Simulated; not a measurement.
# 1T-TaSe2 bilayer (AA) in a perpendicular field, part 2 of 2

Wanted: the out-of-plane response of the 1T-TaSe2 bilayer (AA). A positive field points along +c.

Plane-wave DFT, PBE-D4, built-in PAW.

So far. Step 8 (Single point, field -0.25 V/Å): The dipole is -0.168 e·Å.

**9. Response, atoms held (continued)**

Local field over the applied field, running mean. From the potentials at -0.03 and 0.03 V/Å; running mean over 2.5 Å. Local field over applied field against z:

```
z (Å)  local field over applied field
  4.5                           0.998
  5.0                           0.995
  5.5                           0.986
  6.0                           0.962
  6.5                           0.905
  7.0                           0.792
  7.5                           0.632
  8.0                           0.457
  8.5                           0.283
  9.0                           0.142
  9.5                          0.0645
 10.0                          0.0337
 10.5                          0.0209
 11.0                          0.0178
 11.5                          0.0152
 12.0                         0.00455
 12.5                        -0.00165
 13.0                        -0.00505
 13.5                        -0.00528
 14.0                        -0.00522
 14.5                        -0.00526
 15.0                        -0.00245
 15.5                         0.00316
 16.0                          0.0135
 16.5                          0.0178
 17.0                          0.0198
 17.5                          0.0308
 18.0                          0.0573
 18.5                           0.124
 19.0                           0.256
 19.5                           0.428
 20.0                           0.604
 20.5                           0.768
 21.0                           0.891
 21.5                           0.956
 22.0                           0.983
 22.5                           0.994
 23.0                           0.998
```

Electrons, planar mean, per unit field. The induced electron density by z:

```
z (Å)  induced electron density (e/Å³ per V/Å)
  4.5                                   7.4e-6
  5.0                                   2.2e-5
  5.5                                   6.4e-5
  6.0                                   1.8e-4
  6.5                                   4.8e-4
  7.0                                  0.00119
  7.5                                  0.00256
  8.0                                  0.00357
  8.5                                  0.00174
  9.0                                   7.2e-4
  9.5                                   7.3e-4
 10.0                                  -6.0e-4
 10.5                                  -7.0e-6
 11.0                                   9.7e-5
 11.5                                   2.7e-4
 12.0                                   1.4e-4
 12.5                                  -3.4e-5
 13.0                                  -5.3e-5
 13.5                                  -1.4e-5
 14.0                                   9.5e-6
 14.5                                   4.8e-5
 15.0                                   4.3e-5
 15.5                                  -1.1e-4
 16.0                                  -2.7e-4
 16.5                                   2.6e-6
 17.0                                  -2.9e-4
 17.5                                   7.8e-4
 18.0                                  -5.9e-4
 18.5                                  -7.1e-4
 19.0                                 -0.00140
 19.5                                 -0.00347
 20.0                                 -0.00283
 20.5                                 -0.00137
 21.0                                  -5.6e-4
 21.5                                  -2.1e-4
 22.0                                  -7.6e-5
 22.5                                  -2.6e-5
 23.0                                  -8.8e-6
```

By hand: between -0.03 and 0.03 V/Å the dipole changes by 0.04039 e·Å, a slope of 0.6731 e·Å²/V. A perfect conductor of thickness t has p = ε₀AEt, so t = 180.95 × 0.6731 / 10.334 = 11.79 Å (e/ε₀ = 180.95 V·Å, A in Å²).

The induced dipole is that of a conductor 11.79 Å thick.

**10. The same run with other settings**

This step: plane-wave DFT, PBE-D4, built-in PAW.

An input spoilt on purpose, to show how the run answers: it repeats the earlier run at 0.03 V/Å with efield.amplitude from 0.03 to 0 and efield.dipole_correction from true to false, and scf.max_iter set to 50.

The input, input.yaml:

```yaml
crystal:
  lattice:
    - [3.4543749953, 0.0, 0.0]
    - [-1.7271874976, 2.9915765001, 0.0]
    - [0.0, 0.0, 27.5825062659]
  atoms:
    - { symbol: Se, position: [0.6666666667, 0.3333333333, 0.3262937716] }
    - { symbol: Ta, position: [0.0, 0.0, 0.3869410483] }
    - { symbol: Se, position: [0.3333333333, 0.6666666667, 0.4471443148] }
    - { symbol: Se, position: [0.6666666667, 0.3333333333, 0.5528556852] }
    - { symbol: Ta, position: [0.0, 0.0, 0.6130589517] }
    - { symbol: Se, position: [0.3333333333, 0.6666666667, 0.6737062284] }
kpoints:
  mp_grid: { grid: [18, 18, 1] }
  band_path:
    path: [[0, 0, 0], [0.5, 0, 0], [0.33333333, 0.33333333, 0], [0, 0, 0]]
    npoints: 16
hamiltonian:
  xc: pbe
  dispersion: d4
scf:
  occupations: { method: fermi_dirac, width: 0.05 }
  convergence: { dr2_threshold: 1.0e-10 }
  max_iter: 50
efield:
  axis: 3
  dipole_correction: false
  ramp_position: 0.97
  ramp_width: 0.06
  amplitude: 0
output:
  write_potential: true
  write_density: true
  volumetric_format: npy
```

Started as:

```
dft run input.yaml --threads 4 --pin off --max-ram 12288MiB --backend cpu --events-out ev --progress --plain --runs-dir out
```

Elapsed: 0.03 s, on 4 threads of Arm Neoverse V1, shared host; peak memory 0.031 GiB.

The program refused the input before any cycle.

The program's message: “Error: invalid value for `efield.amplitude`: is zero with dipole_correction: false — the section would apply nothing; set a non-zero amplitude, enable dipole_correction, or remove the block”

The fault put into the input: a field block that applies nothing.

**11. Varying the input: scf.eigensolver.kind = "davidson"**

Another changed input: it repeats the earlier run at 0.03 V/Å with scf.eigensolver.kind to davidson.

Changes to input.yaml since step 10:

```diff
@@ -23,9 +23,9 @@
   convergence: { dr2_threshold: 1.0e-10 }
-  max_iter: 50
+  eigensolver: { kind: davidson }
 efield:
   axis: 3
-  dipole_correction: false
+  dipole_correction: true
   ramp_position: 0.97
   ramp_width: 0.06
-  amplitude: 0
+  amplitude: 0.03
 output:
```

Elapsed: 33 s, on 4 threads; peak memory 0.91 GiB; 2.2 min of CPU time.

This step gave:

- energy at zero smearing: -41747.4626 eV
- dipole along the normal: 0.02019 e·Å

Electronic bands along the path, in eV, zero at the Fermi level:

```
  point  band 41  band 42  band 43  band 44  band 45  band 46  band 47  band 48
      Γ    -0.07    -0.07    -0.06     0.04     0.04     0.26     0.26     0.27
halfway    -2.27    -1.72    -1.49    -1.37    -0.59    -0.41     1.25     1.65
      M    -2.99    -2.32    -1.53    -1.33    -1.22    -0.99     2.35     2.35
halfway    -3.34    -3.11    -2.81    -2.57    -0.02     0.32     2.01     2.15
      K    -3.43    -3.29    -3.28    -3.19     1.27     1.27     1.51     1.52
halfway    -2.79    -2.76    -1.96    -1.72     0.16     0.36     0.78     1.04
      Γ    -0.07    -0.07    -0.06     0.04     0.04     0.26     0.26     0.27
```

```
                     quantity  this run  earlier run  difference
dipole along the normal (e·Å)   0.02019      0.02019     -1.5e-7
```

The dipole moves by under 0.5 % or 5e-5 e·Å.

Of the bands kept, 3 cross the Fermi level on this path.

**12. Summary of results**

| Quantity | Value |
| --- | --- |
| gap without field | none |
| work function, upper face | 4.72 eV |
| equivalent conductor thickness, atoms held | 11.8 Å |

**Reading.** The induced dipole equals that of a perfect conductor 11.79 Å thick, while the outer atoms lie 9.58 Å apart. There is no gap over 0.03 eV, with or without the field. The first relaxation ran with spin and lost its moment, and the later runs have none; other magnetic states were not tried. Spin-orbit coupling is left out, which matters for the bands of elements this heavy.

[Logs are printed without paths, hosts, clocks, repeated set-up lines and the standing remarks that a program may print on its own settings, such as how far it seeks lower states.]

[Hosts, paths, dates, database ids (printed as entryN), source tags and the programs' standing remarks are cut or masked in the printed files.]

[Maps of the electrostatic potential energy from the program leave out the sawtooth potential of an applied field or a dipole correction, so their vacuum need not be flat; planar profiles and work functions include it.]
